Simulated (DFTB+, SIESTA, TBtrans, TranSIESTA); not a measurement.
## Green-function transport: C4 chain between two Al chains (relaxed at zero bias, lead layers held)

Which level of theory is enough for the transmission of C4 chain between two Al chains (relaxed at zero bias, lead layers held)? The current runs along the third cell vector; the first and last atoms are layers of the leads.

Program: SIESTA 5.4.2, TranSIESTA 5.4.2, TBtrans 5.4.2, DFTB+ 25.1 and DFTB+ 25.1, with a numpy script. Level of theory: PBE, numerical atomic orbitals (DZP), PseudoDojo norm-conserving files converted to PSML; other levels are named step by step, in the first sound run; inputs show where later runs differ. Results are calculated unless marked as measured.

### 1. The starting structure

The cell holds 16 atoms: 12 Al and 4 C. Cell: a = 9.000 Å, b = 9.000 Å, c = 33.711 Å, α = 90.0°, β = 90.0°, γ = 90.0°. Regions: left electrode layer, 4 atoms (4 Al); scattering region, 8 atoms (4 Al and 4 C); right electrode layer, 4 atoms (4 Al). Vacuum lies along a and b. The structure's axis is c.

### 2. Relaxing the channel

The cell was put together by a script, and a conductance hangs on how the channel binds, so the channel relaxes first, in a cell of fixed length. The input lists the atoms that are held; the electrode layers are among them, since they must match the electrode run.

Contents of RELAX.fdf:

```
SystemLabel RELAX
NumberOfAtoms 16
NumberOfSpecies 2
%block ChemicalSpeciesLabel
  1 13 Al
  2 6 C
%endblock ChemicalSpeciesLabel
LatticeConstant 1.0 Ang
%block LatticeVectors
  9.000000 0.000000 0.000000
  0.000000 9.000000 0.000000
  0.000000 0.000000 33.710800
%endblock LatticeVectors
AtomicCoordinatesFormat Ang
%block AtomicCoordinatesAndAtomicSpecies
  4.500000 4.500000 1.200000 1
  4.500000 4.500000 3.600000 1
  4.500000 4.500000 6.000000 1
  4.500000 4.500000 8.400000 1
  4.500000 4.500000 10.800000 1
  4.500000 4.500000 13.200000 1
  4.500000 4.500000 14.955400 2
  4.500000 4.500000 16.185400 2
  4.500000 4.500000 17.525400 2
  4.500000 4.500000 18.755400 2
  4.500000 4.500000 20.510800 1
  4.500000 4.500000 22.910800 1
  4.500000 4.500000 25.310800 1
  4.500000 4.500000 27.710800 1
  4.500000 4.500000 30.110800 1
  4.500000 4.500000 32.510800 1
%endblock AtomicCoordinatesAndAtomicSpecies
XC.Functional GGA
XC.Authors PBE
PAO.BasisSize DZP
PAO.EnergyShift 0.01 Ry
PAO.SplitNorm 0.15
Mesh.Cutoff 250 Ry
ElectronicTemperature 800 K
Spin non-polarized
MaxSCFIterations 100
SCF.MustConverge false
SCF.DM.Tolerance 0.0002
SCF.H.Tolerance 0.002 eV
SCF.Mixer.Method Pulay
SCF.Mixer.Weight 0.1
SCF.Mixer.History 10
WriteMullikenPop 1
%block kgrid.MonkhorstPack
  1 0 0 0.0
  0 1 0 0.0
  0 0 3 0.0
%endblock kgrid.MonkhorstPack
MD.TypeOfRun Broyden
MD.Steps 40
MD.MaxForceTol 0.05 eV/Ang
MD.MaxDispl 0.15 Ang
Geometry.Must.Converge false
WriteForces true
WriteMDXmol true
%block Geometry.Constraints
  atom [1 -- 4]
  atom [13 -- 16]
%endblock Geometry.Constraints
```

The run is started by

```bash
$ OMP_NUM_THREADS=1 mpirun -n 2 siesta RELAX.fdf > relax.out
```

The program printed:

```text
[set-up: chosen lines alone; mixer, timer, moment and ruler lines and repeats of a warning are left out throughout]
                           *  WELCOME TO SIESTA  *
reinit: Reading from file RELAX.fdf
reinit: System Label: RELAX
%block PAO.Basis                 # Define Basis set
# WARNING: This information might be incomplete!
Al                    2                    # Species label, number of l-shells
 n=3   0   2                         # n, l, Nzeta
   6.130      4.449
   1.000      1.000
 n=3   1   2 P   1                   # n, l, Nzeta, Polarization, NzetaPol
   7.969      5.883
   1.000      1.000
C                     2                    # Species label, number of l-shells
 n=2   0   2                         # n, l, Nzeta
   4.484      3.048
   1.000      1.000
 n=2   1   2 P   1                   # n, l, Nzeta, Polarization, NzetaPol
   5.436      3.692
   1.000      1.000
%endblock PAO.Basis
siesta: System type = chain
initatomlists: Number of atoms, orbitals, and projectors:     16   208   248
redata: Spin configuration                          = none
redata: Mesh Cutoff                                 =   250.0000 Ry
redata: Max. number of SCF Iter                     =      100
Total number of electrons:    52.000000
siesta: k-grid: Number of k-points = 2
  [ 1 -- 4 ]
  [ 13 -- 16 ]
                        Begin Broyden opt. move =      0
Attempting to read DM from file... Failed...
InitMesh: MESH = 90 x 90 x 324 = 2624400
InitMesh: Mesh cutoff (required, used) =   250.000   255.302 Ry
[...]
iscf     Eharris(eV)        E_KS(eV)     FreeEng(eV)     dDmax    Ef(eV) dHmax(eV)
   scf:    1    -1255.167538    -1337.078671    -1337.380096  1.831487 -4.046356 31.615029
   scf:    2    -1203.935407    -1331.765062    -1331.928231  0.161833 -4.189153 21.766347
   scf:    3    -1296.910988    -1365.046269    -1365.335828  0.250212 -3.971928 10.910923
   scf:    4    -1375.905853    -1378.161528    -1378.414056  0.098293 -4.033973  2.631352
   scf:    5    -1375.557949    -1378.587947    -1378.888483  0.079238 -3.976406  5.206083
   scf:    6    -1379.996065    -1379.635262    -1379.927705  0.019936 -3.959112  1.571229
   scf:    7    -1378.990618    -1379.464813    -1379.755808  0.036550 -3.913375  2.278427
   scf:    8    -1378.994982    -1379.662909    -1379.942288  0.034671 -3.915898  1.403077
   scf:    9    -1378.472257    -1379.494640    -1379.786197  0.038210 -3.902427  2.004457
   scf:   10    -1377.632784    -1379.330380    -1379.600487  0.048428 -3.911525  2.553034
   scf:   11    -1379.896540    -1379.657906    -1379.936851  0.011329 -3.915903  1.428623
   scf:   12    -1379.847626    -1379.768976    -1380.051702  0.006844 -3.917104  0.755487
[... 77 or more further cycles, with the geometry moves between them ...]
   scf:   14    -1380.139434    -1380.139433    -1380.419296  0.000028 -3.969110  0.001119
SCF Convergence by DM+H criterion
max |DM_out - DM_in|         :     0.0000280717
max |H_out - H_in|      (eV) :     0.0011191868
SCF cycle converged after 14 iterations
[...]
siesta: E_KS(eV) =            -1380.1394
[...]
Max    0.249608    constrained
[...]
Begin Broyden opt. move =      6
[...]
InitMesh: MESH = 90 x 90 x 324 = 2624400
InitMesh: Mesh cutoff (required, used) =   250.000   255.302 Ry
[...]
iscf     Eharris(eV)        E_KS(eV)     FreeEng(eV)     dDmax    Ef(eV) dHmax(eV)
   scf:    1    -1379.664084    -1379.999539    -1380.276527  0.012482 -3.973545  1.481230
   scf:    2     -931.287830    -1232.021666    -1232.189588  0.256248 -3.715323 40.329771
   scf:    3    -1382.913369    -1380.132922    -1380.413524  0.243537 -3.970063  0.260534
   scf:    4    -1380.140093    -1380.138759    -1380.419231  0.002601 -3.969285  0.154541
   scf:    5    -1380.138990    -1380.139119    -1380.419423  0.000840 -3.968358  0.094035
   scf:    6    -1380.138964    -1380.139609    -1380.419826  0.000928 -3.968170  0.058252
   scf:    7    -1380.139897    -1380.139954    -1380.420142  0.000517 -3.968068  0.019680
   scf:    8    -1380.140005    -1380.139986    -1380.420180  0.000106 -3.967983  0.009767
   scf:    9    -1380.139955    -1380.139980    -1380.420193  0.000123 -3.967782  0.003313
   scf:   10    -1380.139980    -1380.139980    -1380.420194  0.000021 -3.967780  0.002129
   scf:   11    -1380.139971    -1380.139977    -1380.420195  0.000101 -3.967736  0.001453
SCF Convergence by DM+H criterion
max |DM_out - DM_in|         :     0.0001009659
max |H_out - H_in|      (eV) :     0.0014532408
SCF cycle converged after 11 iterations
[...]
siesta: E_KS(eV) =            -1380.1400
[...]
Max    0.019631    constrained
[...]
outcoor: Relaxed atomic coordinates (Ang):
[...]
siesta: Final energy (eV):
siesta:  Band Struct. =    -443.927968
siesta:       Kinetic =     672.857175
siesta:       Hartree =    1423.595593
siesta:         Edftu =       0.000000
siesta:       Eso     =       0.000000
siesta:    Ext. field =       0.000000
siesta:         Exch. =    -492.314208
siesta:         Corr. =     -56.619894
siesta:     Bulk bias =       0.000000
siesta:   Exch.-corr. =    -548.934101
siesta:  Ion-electron =   -3407.183950
siesta:       Ion-ion =     479.525307
siesta:       Ekinion =       0.000000
siesta: D3 dispersion =       0.000000
siesta:         Total =   -1380.139977
siesta:         Fermi =      -3.967736
siesta: Atomic forces (eV/Ang):
siesta:      1    0.000000   -0.000000   -0.007038
siesta:      2    0.000000    0.000000   -0.041912
siesta:      3   -0.000000    0.000000    0.059677
siesta:      4   -0.000000   -0.000000   -0.283273
siesta:      5    0.000000    0.000000   -0.006036
siesta:      6    0.000000    0.000000   -0.000531
siesta:      7   -0.000000    0.000000    0.019631
siesta:      8    0.000000   -0.000000   -0.010415
siesta:      9   -0.000000    0.000000    0.005708
siesta:     10   -0.000000   -0.000000   -0.014217
siesta:     11    0.000000    0.000000   -0.000136
siesta:     12    0.000000    0.000000    0.006059
siesta:     13    0.000000    0.000000    0.283230
siesta:     14   -0.000000   -0.000000   -0.059716
siesta:     15    0.000000   -0.000000    0.041910
siesta:     16   -0.000000    0.000000    0.007079
siesta: ----------------------------------------
siesta:    Tot   -0.000000   -0.000000    0.000020
[...]
WARNING: BASIS_ENTHALPY and BASIS_HARRIS_ENTHALPY files are deprecated. They will be removed in future releases.
[...]
Mulliken Atomic Populations:
Atom #   charge [q] valence [e]  Species
     1    -0.001842    3.001842  Al
     2     0.002980    2.997020  Al
     3     0.009425    2.990575  Al
     4    -0.023164    3.023164  Al
     5    -0.074768    3.074768  Al
     6    -0.090723    3.090723  Al
     7     0.082129    3.917871  C
     8     0.095968    3.904032  C
     9     0.095965    3.904035  C
    10     0.082114    3.917886  C
    11    -0.090710    3.090710  Al
    12    -0.074763    3.074763  Al
    13    -0.023158    3.023158  Al
    14     0.009422    2.990578  Al
    15     0.002971    2.997029  Al
    16    -0.001846    3.001846  Al
--------------------
 Total    -0.000000
[...]
Job completed
Job completed
```

Elapsed: 3.5 min, on 2 MPI ranks of AMD EPYC 7R13 (Zen 3), shared host; peak memory 0.86 GiB.

Relaxation path:

| step | energy less that of the first step (eV) |
| --- | --- |
| 1 | 0.0000 |
| 2 | 0.6972 |
| 3 | -0.2403 |
| 4 | -0.2891 |
| 5 | -0.3040 |
| 6 | -0.3228 |

The atoms that moved most (Å):

| atom | dx | dy | dz | length |
| --- | --- | --- | --- | --- |
| Al11 | 0.000 | 0.000 | 0.107 | 0.107 |
| Al6 | 0.000 | 0.000 | -0.107 | 0.107 |
| Al12 | 0.000 | 0.000 | 0.058 | 0.058 |
| Al5 | 0.000 | 0.000 | -0.058 | 0.058 |
| C7 | 0.000 | 0.000 | -0.041 | 0.041 |
| C10 | 0.000 | 0.000 | 0.041 | 0.041 |

The relaxed structure:

```xyz
16
Lattice="9.0000 0.0000 0.0000 0.0000 9.0000 0.0000 0.0000 0.0000 33.7108" Properties=species:S:1:pos:R:3
Al    4.5000    4.5000    1.2000
Al    4.5000    4.5000    3.6000
Al    4.5000    4.5000    6.0000
Al    4.5000    4.5000    8.4000
Al    4.5000    4.5000   10.7421
Al    4.5000    4.5000   13.0933
C     4.5000    4.5000   14.9142
C     4.5000    4.5000   16.1842
C     4.5000    4.5000   17.5266
C     4.5000    4.5000   18.7966
Al    4.5000    4.5000   20.6175
Al    4.5000    4.5000   22.9687
Al    4.5000    4.5000   25.3108
Al    4.5000    4.5000   27.7108
Al    4.5000    4.5000   30.1108
Al    4.5000    4.5000   32.5108
```

Numbers from this step:

```yaml
free_energy: -1380.4202 eV
fermi_energy: -3.968 eV
orbitals: 208
largest_force_component_on_a_free_atom: 0.01963 eV/Å
geometry_steps: 7
```

The path lists 6 of the run's 7 geometries; the energy of the last one is missing from the table. From the first geometry to the last the energy changes by -0.323 eV.

### 3. The electrode

This step: PBE, numerical atomic orbitals (DZP), PseudoDojo norm-conserving files converted to PSML; periodic bulk run (SIESTA 5.4.2).

System of this step: principal layer of the lead. The cell holds 4 atoms: 4 Al. Cell: a = 9.000 Å, b = 9.000 Å, c = 9.600 Å, α = 90.0°, β = 90.0°, γ = 90.0°. Vacuum lies along a and b. The structure's axis is c.

The half-infinite leads enter through self-energies, which come from the Hamiltonian of one bulk principal layer. This run also gives the lead's Fermi level, to which the junction is matched.

Contents of ELEC.fdf:

```
SystemLabel ELEC
NumberOfAtoms 4
NumberOfSpecies 2
%block ChemicalSpeciesLabel
  1 13 Al
  2 6 C
%endblock ChemicalSpeciesLabel
LatticeConstant 1.0 Ang
%block LatticeVectors
  9.000000 0.000000 0.000000
  0.000000 9.000000 0.000000
  0.000000 0.000000 9.600000
%endblock LatticeVectors
AtomicCoordinatesFormat Ang
%block AtomicCoordinatesAndAtomicSpecies
  4.500000 4.500000 1.200000 1
  4.500000 4.500000 3.600000 1
  4.500000 4.500000 6.000000 1
  4.500000 4.500000 8.400000 1
%endblock AtomicCoordinatesAndAtomicSpecies
XC.Functional GGA
XC.Authors PBE
PAO.BasisSize DZP
PAO.EnergyShift 0.01 Ry
PAO.SplitNorm 0.15
Mesh.Cutoff 250 Ry
ElectronicTemperature 300 K
Spin non-polarized
MaxSCFIterations 200
SCF.MustConverge true
SCF.DM.Tolerance 0.0001
SCF.H.Tolerance 0.001 eV
SCF.Mixer.Method Pulay
SCF.Mixer.Weight 0.1
SCF.Mixer.History 10
WriteMullikenPop 1
%block kgrid.MonkhorstPack
  1 0 0 0.0
  0 1 0 0.0
  0 0 32 0.0
%endblock kgrid.MonkhorstPack
Diag.ParallelOverK true
TS.HS.Save true
TS.DE.Save true
```

The run is started by

```bash
$ OMP_NUM_THREADS=1 mpirun -n 2 siesta ELEC.fdf > dzp.lead.out
```

The program printed:

```text
[set-up: chosen lines alone; mixer, timer, moment and ruler lines and repeats of a warning are left out throughout]
                           *  WELCOME TO SIESTA  *
reinit: Reading from file ELEC.fdf
reinit: System Label: ELEC
%block PAO.Basis                 # Define Basis set
# WARNING: This information might be incomplete!
Al                    2                    # Species label, number of l-shells
 n=3   0   2                         # n, l, Nzeta
   6.130      4.449
   1.000      1.000
 n=3   1   2 P   1                   # n, l, Nzeta, Polarization, NzetaPol
   7.969      5.883
   1.000      1.000
C                     2                    # Species label, number of l-shells
 n=2   0   2                         # n, l, Nzeta
   4.484      3.048
   1.000      1.000
 n=2   1   2 P   1                   # n, l, Nzeta, Polarization, NzetaPol
   5.436      3.692
   1.000      1.000
%endblock PAO.Basis
siesta: System type = chain
initatomlists: Number of atoms, orbitals, and projectors:      4    52    72
redata: Spin configuration                          = none
redata: Mesh Cutoff                                 =   250.0000 Ry
redata: Max. number of SCF Iter                     =      200
Total number of electrons:    12.000000
siesta: k-grid: Number of k-points = 17
Attempting to read DM from file... Failed...
InitMesh: MESH = 90 x 90 x 96 = 777600
InitMesh: Mesh cutoff (required, used) =   250.000   276.377 Ry
[...]
iscf     Eharris(eV)        E_KS(eV)     FreeEng(eV)     dDmax    Ef(eV) dHmax(eV)
   scf:    1     -243.498079     -243.576316     -243.588096  1.621059 -3.955039  0.448351
   scf:    2     -243.589291     -243.582865     -243.594641  0.003468 -3.941407  0.379832
   scf:    3     -243.617365     -243.601902     -243.613660  0.018728 -3.873696  0.027451
   scf:    4     -243.603066     -243.602528     -243.614285  0.003352 -3.914927  0.012426
   scf:    5     -243.602540     -243.602535     -243.614291  0.000445 -3.909410  0.000601
   scf:    6     -243.602535     -243.602535     -243.614291  0.000073 -3.908978  0.000008
SCF Convergence by DM+H criterion
max |DM_out - DM_in|         :     0.0000731576
max |H_out - H_in|      (eV) :     0.0000077736
SCF cycle converged after 6 iterations
[...]
siesta: E_KS(eV) =             -243.6025
[...]
Max    0.000000    constrained
[...]
siesta: Final energy (eV):
siesta:  Band Struct. =     -83.016509
siesta:       Kinetic =      80.159654
siesta:       Hartree =     146.834328
siesta:         Edftu =       0.000000
siesta:       Eso     =       0.000000
siesta:    Ext. field =       0.000000
siesta:         Exch. =     -94.309388
siesta:         Corr. =     -12.660228
siesta:     Bulk bias =       0.000000
siesta:   Exch.-corr. =    -106.969617
siesta:  Ion-electron =    -353.886430
siesta:       Ion-ion =      -9.740470
siesta:       Ekinion =       0.000000
siesta: D3 dispersion =       0.000000
siesta:         Total =    -243.602535
siesta:         Fermi =      -3.908978
[...]
WARNING: BASIS_ENTHALPY and BASIS_HARRIS_ENTHALPY files are deprecated. They will be removed in future releases.
[...]
Mulliken Atomic Populations:
Atom #   charge [q] valence [e]  Species
     1     0.000000    3.000000  Al
     2     0.000000    3.000000  Al
     3    -0.000000    3.000000  Al
     4    -0.000000    3.000000  Al
--------------------
 Total    -0.000000
[...]
Job completed
Job completed
```

It took 6.7 s on 2 MPI ranks; peak memory 0.48 GiB.

Numbers from this step:

```yaml
free_energy: -243.6143 eV
fermi_energy: -3.909 eV
orbitals: 52
largest_coupling_past_the_next_principal_layer: 0 eV
```

SIESTA lists orbital radii in bohr. The longest on the lead's atoms, 7.97 bohr, is 4.22 Å, so two such orbitals overlap up to 8.43 Å; the nearest atoms of layers two apart are 12.00 Å apart. The projectors of the pseudopotentials let the Hamiltonian reach a little farther than the overlap.

A principal layer may touch only the next one. The stored Hamiltonian has no element past the next layer.

[end of part 1 of 5]

[Logs are printed without paths, hosts, clocks, repeated set-up lines and the standing remarks that a program may print on its own settings, such as how far it seeks lower states.]

[Hosts, paths, dates, database ids (printed as entryN), source tags and the programs' standing remarks are cut or masked in the printed files.]

[The hand estimate by Mott's formula is printed only where it lies within 25 % of the full integral.]
